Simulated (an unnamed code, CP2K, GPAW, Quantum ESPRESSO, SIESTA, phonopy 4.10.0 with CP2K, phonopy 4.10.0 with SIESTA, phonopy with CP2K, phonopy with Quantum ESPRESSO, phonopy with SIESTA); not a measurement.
# TlMo (Pm-3m): zone-centre modes from displaced atoms, part 2 of 2

Aim: the zone-centre modes of TlMo (Pm-3m) from the forces on displaced atoms, in more than one program.

Quantum ESPRESSO 7.5; DFT LDA, scalar-relativistic, plane waves, JTH PAW pseudopotentials (first level; the others are named where they enter).

So far, highest optical zone-centre mode (no LO-TO term) (cm⁻¹): step 5 (from forces to phonons, Quantum ESPRESSO LDA (own cell)) 199.

The structure was built from a prototype and need not be the compound's stable phase.

### 7. From forces to phonons, SIESTA LDA TZP

Level of this step: DFT LDA, numerical atomic orbitals (TZP), PseudoDojo norm-conserving pseudopotentials converted to PSML (phonopy 4.10.0 with SIESTA).

Input file phonons.py:

```python
import numpy as np
import phonopy

ph = phonopy.load('phonopy_disp.yaml', produce_fc=False, is_nac=False)
f = np.load('forces.npy')
ph.forces = f - f.mean(axis=1, keepdims=True)
ph.produce_force_constants()
ph.symmetrize_force_constants()
ph.run_qpoints([[0, 0, 0]])
print('THz', np.round(ph.qpoints.frequencies[0], 3))
ph.set_irreps([0, 0, 0], degeneracy_tolerance=0.05)
ph.show_irreps()
```

Started as:

```
$ python phonons.py
```

The program printed:

```text
THz [0.    0.    0.    6.216 6.216 6.216]

-------------------------------
  Irreducible representations
-------------------------------
q-point: [0. 0. 0.]
Point group: m-3m
Point group at q-point: m-3m

Original rotation matrices:

     1         2         3         4         5         6
 --------  --------  --------  --------  --------  --------
  1  0  0  -1  0  0   0 -1  0   0  1  0  -1  0  0   1  0  0
  0  1  0   0 -1  0   1  0  0  -1  0  0   0 -1  0   0  1  0
  0  0  1   0  0 -1   0  0  1   0  0 -1   0  0  1   0  0 -1

     7         8         9        10        11        12
 --------  --------  --------  --------  --------  --------
  0  1  0   0 -1  0   1  0  0  -1  0  0   0 -1  0   0  1  0
 -1  0  0   1  0  0   0 -1  0   0  1  0  -1  0  0   1  0  0
  0  0  1   0  0 -1   0  0 -1   0  0  1   0  0 -1   0  0  1

    13        14        15        16        17        18
 --------  --------  --------  --------  --------  --------
 -1  0  0   1  0  0   0  1  0   0 -1  0   0  0  1   0  0 -1
  0  1  0   0 -1  0   1  0  0  -1  0  0   1  0  0  -1  0  0
  0  0 -1   0  0  1   0  0 -1   0  0  1   0  1  0   0 -1  0

    19        20        21        22        23        24
 --------  --------  --------  --------  --------  --------
  0  0  1   0  0 -1   0  0  1   0  0 -1   0  0  1   0  0 -1
  0 -1  0   0  1  0  -1  0  0   1  0  0   0  1  0   0 -1  0
  1  0  0  -1  0  0   0 -1  0   0  1  0  -1  0  0   1  0  0

    25        26        27        28        29        30
 --------  --------  --------  --------  --------  --------
  0  0 -1   0  0  1   0  0 -1   0  0  1   0  0 -1   0  0  1
  1  0  0  -1  0  0   0 -1  0   0  1  0  -1  0  0   1  0  0
  0 -1  0   0  1  0  -1  0  0   1  0  0   0  1  0   0 -1  0

    31        32        33        34        35        36
 --------  --------  --------  --------  --------  --------
  0  0 -1   0  0  1   0  1  0   0 -1  0   1  0  0  -1  0  0
[...]
37        38        39        40        41        42
 --------  --------  --------  --------  --------  --------
[...]
43        44        45        46        47        48
 --------  --------  --------  --------  --------  --------
[...]
Transformation matrix:

 1.000  0.000  0.000
 0.000  1.000  0.000
 0.000  0.000  1.000

Rotation matrices after transformation matrix:

     E         i        C4        S4       C4^2       sgh
 --------  --------  --------  --------  --------  --------
[...]
C4        S4       C4^2       sgh       C2        sgd
 --------  --------  --------  --------  --------  --------
[...]
C4^2       sgh       C2        sgd       C3        S6
 --------  --------  --------  --------  --------  --------
[...]
C2        sgd       C3        S6        C4        S4
 --------  --------  --------  --------  --------  --------
[...]
C3        S6        C2        sgd       C3        S6
 --------  --------  --------  --------  --------  --------
[...]
C4        S4        C3        S6        C4        S4
 --------  --------  --------  --------  --------  --------
[...]
0  1  0   0 -1  0   0  0  1   0  0 -1   0  0  1   0  0 -1
  1  0  0  -1  0  0   1  0  0  -1  0  0   0 -1  0   0  1  0

    C3        S6        C2        sgd       C3        S6
 --------  --------  --------  --------  --------  --------
  0 -1  0   0  1  0  -1  0  0   1  0  0   0 -1  0   0  1  0
  0  0  1   0  0 -1   0  0  1   0  0 -1   0  0 -1   0  0  1
 -1  0  0   1  0  0   0  1  0   0 -1  0   1  0  0  -1  0  0

    C2        sgd       C3        S6        C4        S4
 --------  --------  --------  --------  --------  --------
 -1  0  0   1  0  0   0  1  0   0 -1  0   1  0  0  -1  0  0
  0  0 -1   0  0  1   0  0 -1   0  0  1   0  0 -1   0  0  1
  0 -1  0   0  1  0  -1  0  0   1  0  0   0  1  0   0 -1  0

Character table:

  1 (  -0.000): T1u
    ( 3,   0.0) ( 3, 180.0) ( 1,   0.0) ( 1, 180.0) ( 1, 180.0) ( 1,   0.0)
    ( 1,   0.0) ( 1, 180.0) ( 1, 180.0) ( 1,   0.0) ( 1, 180.0) ( 1,   0.0)
    ( 1, 180.0) ( 1,   0.0) ( 1, 180.0) ( 1,   0.0) ( 0,   0.0) ( 0,   0.0)
    ( 1, 180.0) ( 1,   0.0) ( 0,   0.0) ( 0,   0.0) ( 1,   0.0) ( 1, 180.0)
    ( 0,   0.0) ( 0,   0.0) ( 1, 180.0) ( 1,   0.0) ( 0,   0.0) ( 0,   0.0)
    ( 1,   0.0) ( 1, 180.0) ( 0,   0.0) ( 0,   0.0) ( 1,   0.0) ( 1, 180.0)
    ( 0,   0.0) ( 0,   0.0) ( 1, 180.0) ( 1,   0.0) ( 0,   0.0) ( 0,   0.0)
    ( 1, 180.0) ( 1,   0.0) ( 0,   0.0) ( 0,   0.0) ( 1,   0.0) ( 1, 180.0)

  4 (   6.216): T1u
    ( 3,   0.0) ( 3, 180.0) ( 1,   0.0) ( 1, 180.0) ( 1, 180.0) ( 1,   0.0)
    ( 1,   0.0) ( 1, 180.0) ( 1, 180.0) ( 1,   0.0) ( 1, 180.0) ( 1,   0.0)
    ( 1, 180.0) ( 1,   0.0) ( 1, 180.0) ( 1,   0.0) ( 0,   0.0) ( 0,   0.0)
    ( 1, 180.0) ( 1,   0.0) ( 0,   0.0) ( 0,   0.0) ( 1,   0.0) ( 1, 180.0)
    ( 0,   0.0) ( 0,   0.0) ( 1, 180.0) ( 1,   0.0) ( 0,   0.0) ( 0,   0.0)
    ( 1,   0.0) ( 1, 180.0) ( 0,   0.0) ( 0,   0.0) ( 1,   0.0) ( 1, 180.0)
    ( 0,   0.0) ( 0,   0.0) ( 1, 180.0) ( 1,   0.0) ( 0,   0.0) ( 0,   0.0)
    ( 1, 180.0) ( 1,   0.0) ( 0,   0.0) ( 0,   0.0) ( 1,   0.0) ( 1, 180.0)
```

Numbers from this step:

```
highest optical zone-centre mode (no LO-TO term) : 207.3 cm⁻¹
lowest optical zone-centre mode                  : 207.3 cm⁻¹
```

No LO-TO term; unit eigenvectors of the mass-weighted matrix. The modes at Γ (shares of kinetic energy by element, %):

```csv
mode,frequency (cm⁻¹),symmetry,Mo %,Tl %
1,0.0,T1u,32,68
2,0.0,T1u,32,68
3,0.0,T1u,32,68
4,207.3,T1u,68,32
5,207.3,T1u,68,32
6,207.3,T1u,68,32
```

The highest optical mode goes from 199 cm⁻¹ in the first level to 207 cm⁻¹ in the same cell.

### 8. Side by side: Quantum ESPRESSO LDA JTH PAW 40 (own cell) and SIESTA LDA TZP

Both runs label their modes, so like is set beside like.

Numbers from this step:

```yaml
root_mean_square_difference: 8.45 cm⁻¹
largest_difference: 8.45 cm⁻¹
```

Optical modes, paired by symmetry label. Frequencies side by side, by row:

```csv
q (reciprocal lattice),mode,Quantum ESPRESSO LDA JTH PAW 40 (own cell) (cm⁻¹),SIESTA LDA TZP (cm⁻¹)
0 0 0,4,198.9,207.3
0 0 0,5,198.9,207.3
0 0 0,6,198.9,207.3
```

The largest difference on the solved modes is 8.4 cm⁻¹, 4.2 % of the first level's highest frequency, on a mode that goes from 199 to 207 cm⁻¹.

### 9. Forces on displaced atoms, GPAW LDA dzp

Atomic orbitals (dzp) on a grid make a smaller and less complete basis than plane waves.

This step: DFT LDA, scalar-relativistic, numerical atomic orbitals (dzp), GPAW PAW setups (GPAW 26.7.0).

Input file forces.py:

```python
import os
import numpy as np
from ase.io import read, write
from gpaw import GPAW, FermiDirac
from glob import glob
from ase.parallel import parprint, world

def calculator(label):
    return GPAW(mode='lcao', basis='dzp', h=0.14, xc='LDA', kpts={'size': (12, 12, 12), 'gamma': True},
                occupations=FermiDirac(0.1), convergence={'density': 1e-7}, maxiter=200, txt=label + '.txt')

forces = []
for name in sorted(glob('POSCAR-*')):
    atoms = read(name, format='vasp')
    atoms.calc = calculator(name.replace('POSCAR', 'disp'))
    forces.append(atoms.get_forces())
    parprint(name, 'energy', round(atoms.get_potential_energy(), 6), 'eV  largest force', round(float(abs(forces[-1]).max()), 5), 'eV/A', flush=True)
if world.rank == 0:
    np.save('forces.npy', np.array(forces))
```

Input file POSCAR:

```
Mo Tl
 1.0000000000000000
     3.2815911999999998    0.0000000000000000    0.0000000000000000
     0.0000000000000000    3.2815911999999998    0.0000000000000000
     0.0000000000000000    0.0000000000000000    3.2815911999999998
 Mo  Tl 
   1   1
Direct
  0.0000000000000000  0.0000000000000000  0.0000000000000000
  0.5000000000000000  0.5000000000000000  0.5000000000000000
```

Input file displace.py:

```python
import phonopy
from phonopy.interface.calculator import read_crystal_structure, write_supercells_with_displacements

cell, info = read_crystal_structure('POSCAR', interface_mode='vasp')
ph = phonopy.Phonopy(cell, supercell_matrix=[1, 1, 1], primitive_matrix='P')
ph.generate_displacements(distance=0.03)
write_supercells_with_displacements('vasp', ph.supercell, ph.supercells_with_displacements)
ph.save('phonopy_disp.yaml')
print(len(ph.supercells_with_displacements), 'displaced supercells of', len(ph.supercell), 'atoms')
```

Started as:

```
$ python displace.py
$ mpirun -n 4 gpaw python forces.py
```

The program printed:

```text

```

Hardware: 4 MPI ranks of Arm Neoverse V1, shared host.

The run was cut off at its time limit.

The time allotted to this level ran out, so this level gives no phonons.

### 10. Forces on displaced atoms, CP2K GFN1-xTB

Extended tight binding keeps a minimal basis and fitted matrix elements, to save cost against DFT; its parameters were fitted to molecules.

This step: GFN1-xTB tight binding, periodic (CP2K 2026.2).

Input file forces.py:

```python
import os
import numpy as np
from ase.io import read, write
from ase.calculators.cp2k import CP2K
from glob import glob

INP = '''&FORCE_EVAL
 &DFT
  &QS
   METHOD xTB
   EPS_DEFAULT 1E-12
   &XTB
    GFN_TYPE 1
    DO_EWALD T
    CHECK_ATOMIC_CHARGES F
   &END
  &END
  &POISSON
   &EWALD
    EWALD_TYPE SPME
    ALPHA 1.0
    GMAX 75
   &END
  &END
  &KPOINTS
   SCHEME MONKHORST-PACK 12 12 12
   GAMMA_CENTERED T
  &END
  &SCF
   EPS_SCF 1E-6
   SCF_GUESS ATOMIC
   ADDED_MOS 8
   &DIAGONALIZATION
   &END
   &MIXING
    METHOD BROYDEN_MIXING
    ALPHA 0.2
    NBUFFER 10
   &END
   &SMEAR
    METHOD FERMI_DIRAC
    ELECTRONIC_TEMPERATURE 1160
   &END
  &END
 &END
&END'''

def calculator(label):
    return CP2K(command='mpirun -n 4 cp2k.psmp -s', label=label, xc=None, basis_set=None, basis_set_file=None, potential_file=None,
                pseudo_potential=None, cutoff=None, max_scf=200, poisson_solver=None, stress_tensor=False, print_level='MEDIUM', inp=INP)

forces = []
for name in sorted(glob('POSCAR-*')):
    atoms = read(name, format='vasp')
    atoms.calc = calculator(name.replace('POSCAR', 'disp'))
    forces.append(atoms.get_forces())
    print(name, 'energy', round(atoms.get_potential_energy(), 6), 'eV  largest force', round(float(abs(forces[-1]).max()), 5), 'eV/A', flush=True)
    atoms.calc.close()
np.save('forces.npy', np.array(forces))
```

POSCAR is that of step 9.

displace.py is that of step 9.

Started as:

```
$ python displace.py
$ python forces.py
```

The program printed:

```text
POSCAR-001 energy -91.864817 eV  largest force 0.31807 eV/A
POSCAR-002 energy -91.864817 eV  largest force 0.31807 eV/A
```

Worked out from the results:

| Quantity | Value |
| --- | --- |
| net force left over, by displaced cell | 0, 0 eV/Å |

The largest force component is 0.32 eV/Å.

### 11. From forces to phonons, CP2K GFN1-xTB

phonons.py is that of step 7.

Started as:

```
$ python phonons.py
```

The program printed:

```text
THz [-0.    -0.     0.     6.299  6.299  6.299]

-------------------------------
  Irreducible representations
-------------------------------
q-point: [0. 0. 0.]
Point group: m-3m
Point group at q-point: m-3m

Original rotation matrices:

     1         2         3         4         5         6
 --------  --------  --------  --------  --------  --------
  1  0  0  -1  0  0   0 -1  0   0  1  0  -1  0  0   1  0  0
  0  1  0   0 -1  0   1  0  0  -1  0  0   0 -1  0   0  1  0
  0  0  1   0  0 -1   0  0  1   0  0 -1   0  0  1   0  0 -1

     7         8         9        10        11        12
 --------  --------  --------  --------  --------  --------
[...]
13        14        15        16        17        18
 --------  --------  --------  --------  --------  --------
[...]
37        38        39        40        41        42
[...]
43        44        45        46        47        48
[...]
Transformation matrix:

 1.000  0.000  0.000
 0.000  1.000  0.000
 0.000  0.000  1.000

[...]
C4        S4       C4^2       sgh       C2        sgd
[...]
C4^2       sgh       C2        sgd       C3        S6
[...]
C2        sgd       C3        S6        C4        S4
[...]
C3        S6        C2        sgd       C3        S6
[...]
C4        S4        C3        S6        C4        S4
[...]
C3        S6        C2        sgd       C3        S6
 --------  --------  --------  --------  --------  --------
[...]
C2        sgd       C3        S6        C4        S4
 --------  --------  --------  --------  --------  --------
[...]
0  0 -1   0  0  1   0  0 -1   0  0  1   0  0 -1   0  0  1
  0 -1  0   0  1  0  -1  0  0   1  0  0   0  1  0   0 -1  0

Character table:

  1 (  -0.000): T1u
    ( 3,   0.0) ( 3, 180.0) ( 1,   0.0) ( 1, 180.0) ( 1, 180.0) ( 1,   0.0)
    ( 1,   0.0) ( 1, 180.0) ( 1, 180.0) ( 1,   0.0) ( 1, 180.0) ( 1,   0.0)
    ( 1, 180.0) ( 1,   0.0) ( 1, 180.0) ( 1,   0.0) ( 0,   0.0) ( 0,   0.0)
[...]
4 (   6.299): T1u
[...]
( 0,   0.0) ( 0,   0.0) ( 1, 180.0) ( 1,   0.0) ( 0,   0.0) ( 0,   0.0)
    ( 1, 180.0) ( 1,   0.0) ( 0,   0.0) ( 0,   0.0) ( 1,   0.0) ( 1, 180.0)
```

Numbers from this step:

```
highest optical zone-centre mode (no LO-TO term) : 210.1 cm⁻¹
lowest optical zone-centre mode                  : 210.1 cm⁻¹
```

No LO-TO term; unit eigenvectors of the mass-weighted matrix. Modes at Γ, with each element's share of the kinetic energy:

```csv
mode,frequency (cm⁻¹),symmetry,Mo %,Tl %
1,0.0,T1u,32,68
2,0.0,T1u,32,68
3,0.0,T1u,32,68
4,210.1,T1u,68,32
5,210.1,T1u,68,32
6,210.1,T1u,68,32
```

The highest optical mode goes from 199 cm⁻¹ in the first level to 210 cm⁻¹ in the same cell, which was relaxed with LDA and not with GFN1-xTB.

### 12. The two compared: Quantum ESPRESSO LDA JTH PAW 40 (own cell) and CP2K GFN1-xTB

Worked out from the results:

| Property | Result |
| --- | --- |
| root-mean-square difference | 11.22 cm⁻¹ |
| largest difference | 11.22 cm⁻¹ |

Optical modes, paired by symmetry label. Frequencies side by side, by row:

```csv
q (reciprocal lattice),mode,Quantum ESPRESSO LDA JTH PAW 40 (own cell) (cm⁻¹),CP2K GFN1-xTB (cm⁻¹)
0 0 0,4,198.9,210.1
0 0 0,5,198.9,210.1
0 0 0,6,198.9,210.1
```

The largest difference on the solved modes is 11.2 cm⁻¹, 5.6 % of the first level's highest frequency, on a mode that goes from 199 to 210 cm⁻¹.

### 13. The ladder

Results are set side by side.

Optical modes at the zone centre, no LO-TO term. Levels:

```csv
level,volume (Å³/atom),highest (cm⁻¹),median (cm⁻¹),lowest optical (cm⁻¹),imaginary modes
Quantum ESPRESSO LDA JTH PAW 40 (own cell),17.67,198.9,198.9,198.9,0
SIESTA LDA TZP,17.67,207.3,207.3,207.3,0
CP2K GFN1-xTB,17.67,210.1,210.1,210.1,0
```

The highest mode spans 198.9 to 210.1 cm⁻¹ over the rows.

### 14. Outcome

```yaml
space_group_after_relaxation: Pm-3m
highest_and_lowest_optical_mode_quantum_espresso_lda_jth_paw_40_own_cell: 199 and 199 cm⁻¹
highest_and_lowest_optical_mode_siesta_lda_tzp: 207 and 207 cm⁻¹
highest_and_lowest_optical_mode_cp2k_gfn1_xtb: 210 and 210 cm⁻¹
highest_optical_zone_centre_mode_no_lo_to_term_first_level: 198.9 cm⁻¹
```

**Reading.** With Quantum ESPRESSO LDA the optical modes of TlMo at the zone centre lie at 199 cm⁻¹, so it is stable at Γ. In the first level's cell, SIESTA LDA TZP misses Quantum ESPRESSO LDA JTH PAW 40 by 4.2 %, and CP2K GFN1-xTB, the farthest, misses it by 5.6 % of its highest frequency (root mean square). SIESTA LDA TZP and CP2K GFN1-xTB stand 1.4 % apart by the same measure, nearer to each other than either is to the first. No phonons were obtained from GPAW LDA dzp. No row of the table has an imaginary mode at the zone centre; other wavevectors were not solved. Fitted and semiempirical models are trusted only near the systems that they were fitted to. These are harmonic frequencies at zero temperature: anharmonic shifts and linewidths and thermal expansion are left out. Spin-orbit coupling is left out, which can matter for the heavy elements here. In a metal the frequencies hang on the k mesh and the smearing, most of all near Kohn anomalies. The runs are without spin polarisation, although the cell has an odd electron count or an open d or f shell, so a magnetic state was not tested. The unnamed code's run uses PAW files made for PBE under another functional. The structure is a hypothetical one, built on a prototype. The electrons are smeared by 0.0999611 and 0.1 eV in the forces, which acts like an electron temperature; in a metal or semimetal, modes can move by several per cent with it and with the k mesh.

[Host names and launcher messages were left out of these logs when they were recorded.]

[Logs are printed without paths, hosts, clocks, repeated set-up lines and the standing remarks that a program may print on its own settings, such as how far it seeks lower states.]

[Hosts, paths, dates, database ids (printed as entryN), source tags and the programs' standing remarks are cut or masked in the printed files.]
